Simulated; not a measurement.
# I(V) of Ag(111) / 5.25 Å vacuum / Ag(111)

How does Ag(111) / 5.25 Å vacuum / Ag(111) conduct as the bias rises, and where does the voltage fall?

Program: an electronic-structure code. Level of theory: plane-wave DFT, PBE, PAW files; density and current solved under bias between two reservoirs (Landauer), atoms on ideal sites. Results are calculated unless marked as measured.

## (1) The structure

The cell holds 22 atoms: 22 Ag. Cell: a = 2.889 Å, b = 2.889 Å, c = 66.433 Å, α = 90.0°, β = 90.0°, γ = 120.0°. It derives from Ag. Regions: left lead, 11 atoms (11 Ag); right lead, 11 atoms (11 Ag). Vacuum lies along c.

## (2) The bias sweep

The density is solved on a 8×8 mesh with one point along the slab's normal, since vacuum closes the cell; the transmission takes a finer 16×16 mesh, because tunnelling weighs small parts of the zone. The current is taken at 300 K, and the energy step of 0.036 eV resolves that Fermi function; the density is filled with the wider smearing of 0.1 eV, which the coarser mesh needs. The outer part of each lead acts as a reservoir.

Input file input.yaml:

```yaml
crystal:
  lattice:
    - [2.8893797293, 0.0, 0.0]
    - [-1.4446898646, 2.5022762467, 0.0]
    - [0.0, 0.0, 66.4333733993]
  atoms:
    - { symbol: Ag, position: [0.0, 0.0, 0.1053687272] }
    - { symbol: Ag, position: [0.3333333333, 0.6666666667, 0.1408805272] }
    - { symbol: Ag, position: [0.6666666667, 0.3333333333, 0.1763923272] }
    - { symbol: Ag, position: [0.0, 0.0, 0.2119041272] }
    - { symbol: Ag, position: [0.3333333333, 0.6666666667, 0.2474159272] }
    - { symbol: Ag, position: [0.6666666667, 0.3333333333, 0.2829277273] }
    - { symbol: Ag, position: [0.0, 0.0, 0.3184395273] }
    - { symbol: Ag, position: [0.3333333333, 0.6666666667, 0.3539513273] }
    - { symbol: Ag, position: [0.6666666667, 0.3333333333, 0.3894631273] }
    - { symbol: Ag, position: [0.0, 0.0, 0.4249749273] }
    - { symbol: Ag, position: [0.3333333333, 0.6666666667, 0.4604867273] }
    - { symbol: Ag, position: [0.0, 0.0, 0.5395132727] }
    - { symbol: Ag, position: [0.3333333333, 0.6666666667, 0.5750250727] }
    - { symbol: Ag, position: [0.6666666667, 0.3333333333, 0.6105368727] }
    - { symbol: Ag, position: [0.0, 0.0, 0.6460486727] }
    - { symbol: Ag, position: [0.3333333333, 0.6666666667, 0.6815604727] }
    - { symbol: Ag, position: [0.6666666667, 0.3333333333, 0.7170722727] }
    - { symbol: Ag, position: [0.0, 0.0, 0.7525840728] }
    - { symbol: Ag, position: [0.3333333333, 0.6666666667, 0.7880958728] }
    - { symbol: Ag, position: [0.6666666667, 0.3333333333, 0.8236076728] }
    - { symbol: Ag, position: [0.0, 0.0, 0.8591194728] }
    - { symbol: Ag, position: [0.3333333333, 0.6666666667, 0.8946312728] }
kpoints:
  mp_grid: { grid: [8, 8, 1] }
hamiltonian:
  xc: pbe
scf:
  occupations: { method: fermi_dirac, width: 0.1 }
  max_iter: 80
output:
  current_voltage:
    leads: [[4, 5], [15, 16]]
    bias: [0.3, 0.6, 1.0, 1.5, 2.0]
    kmesh: [16, 16]
    de: 0.036
    electrode_ends: [10, 11]
  write_potential: true
  write_density: true
  volumetric_format: npy
  elf: true
```

Command:

```sh
$ dft run input.yaml --threads 4 --pin off --max-ram 15360MiB --backend cpu --events-out ev --progress --plain --runs-dir out
```

Numbers of over 12 decimals in the logs are rounded to 6 here.

Log:

```text
Engine: dft, x86_64-unknown-linux-gnu
Pseudopotentials: kind: paw
Pseudopotential: Ag, paw, valence charge 19, recommended cutoff 420 eV (normal), Ag.paw
Functional definition: PBE
  parameter kappa = 0.804
  parameter beta = 0.066725
  exchange = pbe_x(kappa = kappa, mu = beta*pi^2/3)
  correlation = pbe_c(beta = beta)
Crystal: 22 atoms, lattice volume = 480.315 Å³
Basis set: ecut = 420 eV, 9379 PW (Γ)
Bands: 251, of which v1, the nominal top of the filled ones, is band 209 counted from 1 (208 counted from 0)
Symmetry: 12 space group operations
Space group: P-3m1 (ITA 164), of the structure as read, at distance tolerance 7.8e-5 Å
k-points: 10 of 64
Non-local potential: Ag, projectors of the file, l = 0: 3, l = 1: 2, l = 2: 2, l = 3: 1
PAW form: soft (Blöchl's): semilocal exchange-correlation on the pseudo side does not see the compensation charge
PAW one-centre angular grid: Ag, 590 points (default); XC on 64 Gauss nodes
Initial density: superposition of atomic densities (neutral atoms: chi_scale 0, normalization atom), corrected by the library's trained network
Initial wavefunctions: pseudopotential atomic-orbital guess
Functional: x = pbe(κ = 0.804, μ = 0.219515), c = pbe(β = 0.066725)
SCF iter   1: F=—  HF=-166990.463685 eV  |F-HF|=—  |Δ(HF+E_count)|=         —  Δρ=1.65e-3  dr2=3.68e-1  ethr=1.77e-3  ⟨swp⟩=5.2  Hψ=8087  notcnv=0  defer=228
preconditioner: auto → LDOS  [metal: Δε(μ)=0.036 eV  Ē_g=10.508 eV  σ=0.100 eV  W_gap=0.09  n_scr=170 (ndim 8)  ℏωp=26.4 eV  f_vac=0.206  D(μ)=7.24/eV (n_scr^D=34)  β→1.0]
SCF iter   2: F=—  HF=-166990.444906 eV  |F-HF|=—  |Δ(HF+E_count)|=   1.88e-2  Δρ=7.30e-4  dr2=8.45e-3  ethr=8.79e-5  ⟨swp⟩=2.2  Hψ=3856  notcnv=0  defer=213
SCF iter   3: F=—  HF=-166990.444624 eV  |F-HF|=—  |Δ(HF+E_count)|=   2.82e-4  Δρ=5.90e-4  dr2=2.09e-3  ethr=2.02e-6  ⟨swp⟩=2.2  Hψ=4118  notcnv=0  defer=213
SCF iter   4: F=—  HF=-166990.444192 eV  |F-HF|=—  |Δ(HF+E_count)|=   4.32e-4  Δρ=8.08e-5  dr2=1.06e-4  ethr=5.01e-7  ⟨swp⟩=2.0  Hψ=4100  notcnv=0  defer=213
SCF iter   5: F=—  HF=-166990.444070 eV  |F-HF|=—  |Δ(HF+E_count)|=   1.22e-4  Δρ=3.63e-5  dr2=8.24e-6  ethr=2.53e-8  ⟨swp⟩=2.0  Hψ=3428  notcnv=0  defer=213
SCF iter   6: F=—  HF=-166990.444340 eV  |F-HF|=—  |Δ(HF+E_count)|=   2.70e-4  Δρ=1.00e-5  dr2=7.95e-7  ethr=1.97e-9  ⟨swp⟩=2.0  Hψ=3551  notcnv=0  defer=213
SCF iter   7: F=-166990.444340 eV  HF=-166990.444340 eV  |F-HF|=6.59e-8  |Δ(HF+E_count)|=   5.76e-8  Δρ=3.66e-6  dr2=9.64e-8  ethr=2.39e-11  ⟨swp⟩=13.9  Hψ=11468  notcnv=0
SCF 1 converged in 7 iterations: F = -166990.444340 eV  dr2 = 9.64e-8
  greatest PAW one-centre occupation: 1.000 electrons in one spin orbital (limit 2), on the Ag atom at site 16 (counted from 0), in its partial waves of l = 0
bias +0 V, iteration  1: dr2 4.51e-2 eV, mean Fermi level 12.5916 eV
bias +0 V, iteration  2: dr2 2.59e-3 eV, mean Fermi level 12.5867 eV
bias +0 V, iteration  3: dr2 4.17e-4 eV, mean Fermi level 12.5903 eV
bias +0 V, iteration  4: dr2 1.18e-5 eV, mean Fermi level 12.5903 eV
bias +0 V, iteration  5: dr2 1.24e-6 eV, mean Fermi level 12.5908 eV
bias +0 V, iteration  6: dr2 9.29e-8 eV, mean Fermi level 12.5911 eV
bias +0.3 V, iteration  1: dr2 2.85e1 eV, mean Fermi level 12.6010 eV
bias +0.3 V, iteration  2: dr2 3.21e0 eV, mean Fermi level 12.5916 eV
bias +0.3 V, iteration  3: dr2 1.11e-1 eV, mean Fermi level 12.5916 eV
bias +0.3 V, iteration  4: dr2 7.50e-4 eV, mean Fermi level 12.5911 eV
bias +0.3 V, iteration  5: dr2 4.54e-6 eV, mean Fermi level 12.5910 eV
bias +0.3 V, iteration  6: dr2 1.18e-6 eV, mean Fermi level 12.5910 eV
bias +0.3 V, iteration  7: dr2 2.84e-7 eV, mean Fermi level 12.5910 eV
bias +0.3 V, iteration  8: dr2 5.96e-8 eV, mean Fermi level 12.5910 eV
bias +0.6 V, iteration  1: dr2 3.20e-3 eV, mean Fermi level 12.5893 eV
bias +0.6 V, iteration  2: dr2 2.08e-4 eV, mean Fermi level 12.5891 eV
bias +0.6 V, iteration  3: dr2 1.15e-4 eV, mean Fermi level 12.5889 eV
bias +0.6 V, iteration  4: dr2 5.49e-6 eV, mean Fermi level 12.5888 eV
bias +0.6 V, iteration  5: dr2 5.18e-7 eV, mean Fermi level 12.5888 eV
bias +0.6 V, iteration  6: dr2 1.34e-8 eV, mean Fermi level 12.5888 eV
bias +1 V, iteration  1: dr2 3.31e-2 eV, mean Fermi level 12.5822 eV
bias +1 V, iteration  2: dr2 2.01e-3 eV, mean Fermi level 12.5822 eV
bias +1 V, iteration  3: dr2 1.05e-3 eV, mean Fermi level 12.5812 eV
bias +1 V, iteration  4: dr2 1.77e-5 eV, mean Fermi level 12.5812 eV
bias +1 V, iteration  5: dr2 3.04e-6 eV, mean Fermi level 12.5811 eV
bias +1 V, iteration  6: dr2 1.76e-7 eV, mean Fermi level 12.5811 eV
bias +1 V, iteration  7: dr2 4.01e-8 eV, mean Fermi level 12.5811 eV
bias +1.5 V, iteration  1: dr2 1.54e-2 eV, mean Fermi level 12.5763 eV
bias +1.5 V, iteration  2: dr2 1.14e-4 eV, mean Fermi level 12.5764 eV
bias +1.5 V, iteration  3: dr2 1.80e-4 eV, mean Fermi level 12.5764 eV
bias +1.5 V, iteration  4: dr2 4.52e-5 eV, mean Fermi level 12.5766 eV
bias +1.5 V, iteration  5: dr2 3.78e-6 eV, mean Fermi level 12.5765 eV
bias +1.5 V, iteration  6: dr2 9.18e-7 eV, mean Fermi level 12.5766 eV
bias +1.5 V, iteration  7: dr2 2.56e-7 eV, mean Fermi level 12.5766 eV
bias +1.5 V, iteration  8: dr2 9.33e-9 eV, mean Fermi level 12.5766 eV
bias +2 V, iteration  1: dr2 5.93e-2 eV, mean Fermi level 12.5763 eV
bias +2 V, iteration  2: dr2 1.05e-2 eV, mean Fermi level 12.5766 eV
bias +2 V, iteration  3: dr2 2.31e-3 eV, mean Fermi level 12.5763 eV
bias +2 V, iteration  4: dr2 3.14e-3 eV, mean Fermi level 12.5768 eV
bias +2 V, iteration  5: dr2 1.29e-4 eV, mean Fermi level 12.5766 eV
bias +2 V, iteration  6: dr2 2.43e-4 eV, mean Fermi level 12.5765 eV
bias +2 V, iteration  7: dr2 1.62e-5 eV, mean Fermi level 12.5767 eV
bias +2 V, iteration  8: dr2 2.53e-5 eV, mean Fermi level 12.5767 eV
bias +2 V, iteration  9: dr2 2.22e-6 eV, mean Fermi level 12.5767 eV
bias +2 V, iteration 10: dr2 1.38e-7 eV, mean Fermi level 12.5767 eV
bias +2 V, iteration 11: dr2 6.90e-8 eV, mean Fermi level 12.5767 eV
transmission: 87 of 870 steps passed
transmission: 174 of 870 steps passed
[...]
transmission: 870 of 870 steps passed
WARN: The output density's exchange-correlation potential varies sharply where the density is thin. Do not read a vacuum level from v_tot or v_xc, or from such a field of the output density. On a cell that repeats whose density bears no net charge and no dipole along the vacuum's axis use v_es (v_loc + v_h of the components); under efield.dipole_correction with no amplitude use v_es + v_field, which holds any externa [...]
SCF converged after 7 iterations
Free energy (F): -166990.444340 eV
Harris-Foulkes:  -166990.444340 eV  (|F-HF|=6.59e-8)
Internal energy: -166990.192496 eV  (E = F + TS)
E sigma→0 (E₀):  -166990.318418 eV
Entropy (-TS):   -0.251844 eV (-11.447 meV/atom)
Fermi energy:    12.582521 eV
--- Per-component energies (eV) ---
  E_band       = -7117.806835
  E_kinetic    = 11605.526747
  E_local      = -659478.983036  (includes V_loc(G=0)·N_el)
  E_nonlocal   = 1759.515797
  E_hartree    = 326609.681972
  E_xc         = -4068.441088
  E_vxc        = -5169.506709  (∫ρ·V_xc dr)
  E_paw        = -85844.335325  (= ΣΔE_a)
  E_vpaw       = -9053.593842  (= ΣTr[D̂ρ^β])
  E_aug_tail   = 0.007196  (compensation charges beyond the density's cutoff)
  E_ewald      = 242426.835242
  E_smearing   = -0.251844  (= −TS)
  E_closure    = 0.000000  (closes the sum)
  Σ components = -166990.444340   (vs F -166990.444340, Δ=0.00e0)
--- Band table (eV; the first three rows and the last of 10) ---
  k-point 0: bands = [... 205 lower, 9.5600, 9.5861, 9.5861, 9.5861, 9.5861, 9.6565, 9.6565, 9.6565, ... 38 higher]
  k-point 1: bands = [... 205 lower, 9.5214, 9.6036, 9.6037, 9.6761, 9.6762, 9.9502, 9.9797, 10.5684, ... 38 higher]
  k-point 2: bands = [... 205 lower, 9.7025, 9.7166, 9.7166, 10.2976, 10.3234, 11.0213, 11.0574, 11.8375, ... 38 higher]
  k-point 9: bands = [... 205 lower, 14.9292, 15.0603, 15.0641, 15.2491, 15.2551, 15.4862, 15.4916, 15.7515, ... 38 higher]
--- Current–voltage curve ---
  leads      : [4, 5] from 7.00 to 30.59 and [15, 16] from 35.84 to 59.43 Å, reservoirs outside 22.01 and 44.42
  electrodes : end at 30.59 and 35.84 Å
  density    : 271 bands, filled at a thermal energy of 1.000e-1 eV; current at 300 K
  bias (V)   current (A)   every other point   every other energy   edges, levels   drop (V)   electrons moved   misfit (meV)   iterations
        +0      0.0000e0            0.0000e0             0.0000e0        0.0000e0     +0.000            0.00e0           43.9   6
      +0.3     9.1606e-7           1.0020e-6            9.1609e-7      2.2558e-12     +0.289           4.04e-3           44.8   8
      +0.6     1.7545e-6           2.0137e-6            1.7546e-6      1.0058e-11     +0.577           8.16e-3           46.2   6
        +1     2.4727e-6           2.6494e-6            2.4727e-6      2.3491e-16     +0.956           1.22e-2           50.1   7
      +1.5     3.3273e-6           3.0689e-6            3.3275e-6      6.4110e-13     +1.446           1.84e-2           53.0   8
        +2     3.8623e-6           3.7889e-6            3.8622e-6      3.7078e-13     +1.941           2.67e-2           52.6   11
  At 0 V the conductance is 3.1059e-6 S, 4.2958e13 S/m².
```

Wall time 7.5 min (4 threads of Intel Xeon Platinum 8259CL at 2.50GHz (Skylake/Cascade Lake), shared host); peak memory 4.2 GiB; 28 min of CPU time.

This step gave:

```yaml
free_energy: -166990.4443 eV
energy_at_zero_smearing: -166990.3184 eV
fermi_energy: 12.58 eV
conductance_at_0_v: 4.30e13 S/m²
conductance_at_0_v_per_cell: 0.04009 G₀
current_at_0p3_v: 9.16e-7 A
voltage_drop_at_0p3_v: 0.2892 V
current_at_0p6_v: 1.75e-6 A
voltage_drop_at_0p6_v: 0.5771 V
current_at_1_v: 2.47e-6 A
voltage_drop_at_1_v: 0.9558 V
current_at_1p5_v: 3.33e-6 A
voltage_drop_at_1p5_v: 1.446 V
current_at_2_v: 3.86e-6 A
voltage_drop_at_2_v: 1.941 V
cell_area: 7.230 Å²
```

Cell area 7.230 Å². The current through one cell, I by bias:

```tsv
bias (V)	current through one cell, I (μA)
0.000	0
0.300	0.916
0.600	1.75
1.000	2.47
1.500	3.33
2.000	3.86
```

Curves for up to five of the biases; the window between the two Fermi levels is ±V/2. Table of transmission per spin, zone mean by energy, zero at the mean Fermi level; read off at these points:

```tsv
energy (eV)	0 V	0.3 V	0.6 V	1.5 V	2 V
-1.20	-	-	-	-	0.0145
-1.10	-	-	-	-	0.0153
-1.00	-	-	-	0.0170	0.0151
-0.90	-	-	-	0.0181	0.0159
-0.80	-	-	-	0.0191	0.0171
-0.70	-	-	-	0.0190	0.0185
-0.60	-	-	-	0.0207	0.0200
-0.50	-	-	0.0290	0.0225	0.0214
-0.40	-	0.0327	0.0309	0.0244	0.0206
-0.30	-	0.0356	0.0288	0.0262	0.0221
-0.20	0.0402	0.0350	0.0316	0.0259	0.0216
-0.10	0.0430	0.0354	0.0348	0.0265	0.0223
0.00	0.0393	0.0391	0.0384	0.0281	0.0243
0.10	0.0436	0.0433	0.0424	0.0261	0.0265
0.18	0.0476	0.0472	0.0452	0.0279	0.0286
0.20	0.0487	0.0483	0.0450	0.0284	0.0291
0.30	-	0.0538	0.0419	0.0312	0.0319
0.32	-	0.0547	0.0427	0.0318	0.0324
0.40	-	0.0471	0.0461	0.0345	0.0335
0.43	-	0.0487	0.0469	0.0355	0.0321
0.50	-	-	0.0402	0.0382	0.0262
0.60	-	-	-	0.0420	0.0288
0.65	-	-	-	0.0430	0.0303
0.70	-	-	-	0.0363	0.0319
0.80	-	-	-	0.0341	0.0328
0.90	-	-	-	0.0375	0.0309
1.00	-	-	-	0.0413	0.0339
1.10	-	-	-	-	0.0374
1.20	-	-	-	-	0.0417
```

Open channels of the leads at 0 V, zone mean against energy, zero at the Fermi level:

```tsv
energy (eV)	channels left	channels right
-0.288	0.832	0.832
-0.252	0.832	0.832
-0.216	0.832	0.832
-0.180	0.832	0.832
-0.144	0.832	0.832
-0.108	0.832	0.832
-0.072	0.832	0.832
-0.036	0.809	0.809
0.000	0.809	0.809
0.036	0.809	0.809
0.072	0.809	0.809
0.108	0.809	0.809
0.144	0.809	0.809
0.180	0.809	0.809
0.216	0.809	0.809
0.252	0.809	0.809
0.288	0.809	0.809
```

Hartree potential energy less that at 0 V, planar mean against z:

```tsv
z (Å)	0.3 V (eV)	0.6 V (eV)	1 V (eV)	1.5 V (eV)	2 V (eV)
0	-0.00415	-0.00826	-0.0133	-0.0134	-0.00969
5	0.132	0.262	0.435	0.660	0.887
10	0.149	0.296	0.487	0.732	0.981
15	0.147	0.290	0.477	0.721	0.970
20	0.143	0.284	0.468	0.712	0.960
25	0.143	0.285	0.473	0.715	0.958
30	0.143	0.288	0.475	0.711	0.955
35	-0.130	-0.256	-0.386	-0.580	-0.829
40	-0.142	-0.283	-0.463	-0.702	-0.952
45	-0.146	-0.292	-0.489	-0.737	-0.985
50	-0.147	-0.296	-0.498	-0.749	-0.998
55	-0.149	-0.299	-0.504	-0.756	-1.01
60	-0.150	-0.301	-0.508	-0.762	-1.01
65	-0.0439	-0.0869	-0.145	-0.212	-0.274
```

ELF in the ca plane at fractional y = 0.667, with atoms of Ag within 0.2 Å of it. It is the smooth field of the valence electrons, not physical close to the nuclei.

Values, 5 rows by 16 columns, each cell a mean:
```
0.18 0.30 0.24 0.17 0.17 0.18 0.34 0.19 0.28 0.25 0.17 0.17 0.15 0.05 0.01 0.00
0.17 0.24 0.20 0.21 0.26 0.17 0.26 0.18 0.23 0.21 0.20 0.27 0.16 0.06 0.01 0.00
0.17 0.17 0.18 0.41 0.58 0.20 0.18 0.17 0.17 0.17 0.37 0.61 0.22 0.07 0.01 0.00
0.17 0.17 0.19 0.46 0.66 0.21 0.18 0.17 0.17 0.18 0.41 0.69 0.23 0.07 0.01 0.00
0.17 0.20 0.18 0.27 0.36 0.17 0.21 0.17 0.20 0.19 0.25 0.38 0.17 0.06 0.01 0.00
```
Columns run along c (16.0 Å, from fractional 0.73 to 0.97 of the cell), rows up along a (2.9 Å). Atoms in or near the plane, at fractional coordinates: Ag at (0.79, 0.33), Ag at (0.89, 0.33).

Valence density in the ca plane at fractional y = 0.667, with atoms of Ag within 0.2 Å of it. It is the smooth field of the valence electrons, not physical close to the nuclei.

Ten steps, logarithmic in the rise over the least value, from '0' (0 e/Å³) to '9' (18 e/Å³), each cell a mean:
```
21234431111211113443212343211111100000000000
21234431111111113443212343211111100000000000
11123321123432112332112232211344310000000000
11112211246774211221111121113577521000000000
10111111268986211111101111114799741000000000
10111111268996211111101111114799841000000000
11111111247874211111111111113688631000000000
11123321123442112332111232111344310000000000
```
Columns run along c (16.0 Å, from fractional 0.73 to 0.97 of the cell), rows up along a (2.9 Å). Atoms in or near the plane, at fractional coordinates: Ag at (0.79, 0.33), Ag at (0.89, 0.33).

Electrostatic potential energy in the ca plane at fractional y = 0.667, with atoms of Ag within 0.2 Å of it. With pseudopotentials it is smooth inside the atoms' cores, unlike the true potential.

Ten even steps from '0' (-25 eV) to '9' (17 eV), each cell a mean:
```
88875578998889987556888545799988999999999999
88864468998889987456888545799988999999999999
89986688986568998668998767898755789999999999
99998889852125899889999888997311379999999999
99999999730003799999999999985100158999999999
99999999730003799999999999985100158999999999
99998899851015899889999888997311379999999999
89987789986457998778998767898755689999999999
```
Columns run along c (16.0 Å, from fractional 0.73 to 0.97 of the cell; values clipped at the 3rd and 97th percentile), rows up along a (2.9 Å). Atoms in or near the plane, at fractional coordinates: Ag at (0.79, 0.33), Ag at (0.89, 0.33).

The biased cycles converged, and the potential of a lead differs from one period to the next by at most 53 meV, more than the few hundredths of an eV wanted.

By hand: at 2 V the transmission averages 0.0249 per spin between −V/2 and V/2, so I ≈ G0 T V = 7.748×10⁻⁵ S × 0.0249 × 2 V = 3.9e-6 A, against 3.9e-6 A from the program's sum.

## (3) Slope of the curve

This step: plane-wave DFT, PBE, PAW files; density and current solved under bias between two reservoirs (Landauer), differences of the sweep.

Table of dI/dV by differences by bias:

```tsv
bias (V)	dI/dV by differences (G0 a cell)
0.150	0.0394
0.450	0.0361
0.800	0.0232
1.250	0.0221
1.750	0.0138
```

## (4) The same junction, with changed settings

The same run once more with an input made wrong on purpose.

This step: plane-wave DFT, PBE, PAW files; density and current solved under bias between two reservoirs (Landauer), atoms on ideal sites; changed: output.current_voltage.de = 0.1.

input.yaml, as its differences from that of step 2:

```diff
@@ -40,3 +40,3 @@
     kmesh: [16, 16]
-    de: 0.036
+    de: 0.1
     electrode_ends: [10, 11]
@@ -45,2 +45 @@
   volumetric_format: npy
-  elf: true
```

Log:

```text
Error: inconsistent input (output.current_voltage.de, output.current_voltage.temperature): de is over the widest step at this temperature, 0.0387 eV: lower de, or raise temperature
```

Wall time 4.1 s (4 threads); peak memory 0.086 GiB.

The program refused the input before any cycle.

The program's message: “Error: inconsistent input (output.current_voltage.de, output.current_voltage.temperature): de is over the widest step at this temperature, 0.0387 eV: lower de, or raise temperature”

The change that led to it: output.current_voltage.de = 0.1.

## (5) Results

* conductance at 0 V: 4.3e13 S/m²
* current density at 0.3 V: 1.27e13 A/m²
* current density at 0.6 V: 2.43e13 A/m²
* current density at 1 V: 3.42e13 A/m²
* current density at 1.5 V: 4.60e13 A/m²
* current density at 2 V: 5.34e13 A/m²
* voltage drop at 2 V: 1.94 V

The junction passes 5.3e13 A/m² at 2 V and has a conductance of 4.3e13 S/m² at 0 V. With 0.040 G0 per surface cell the junction is in the tunnelling regime. 97.1 % of the bias falls between the cuts in the two leads at 2 V, the rest at the reservoirs. I/V changes by a factor of 0.63 from 0.3 to 2 V: the curve is sublinear. It stays within a tenth of its first value up to 0.6 V. At such a bias the atoms are still frozen at their places and the functional is that of the ground state; both are approximations. The leads' potential fails to repeat by up to 53 meV, more than the few hundredths of an eV wanted. On every other k-point the current differs by up to 15 % (at 0.6 V), so the mesh isn't converged.

[Logs are printed without paths, hosts, clocks, repeated set-up lines and the standing remarks that a program may print on its own settings, such as how far it seeks lower states.]

[Hosts, paths, dates, database ids (printed as entryN), source tags and the programs' standing remarks are cut or masked in the printed files.]
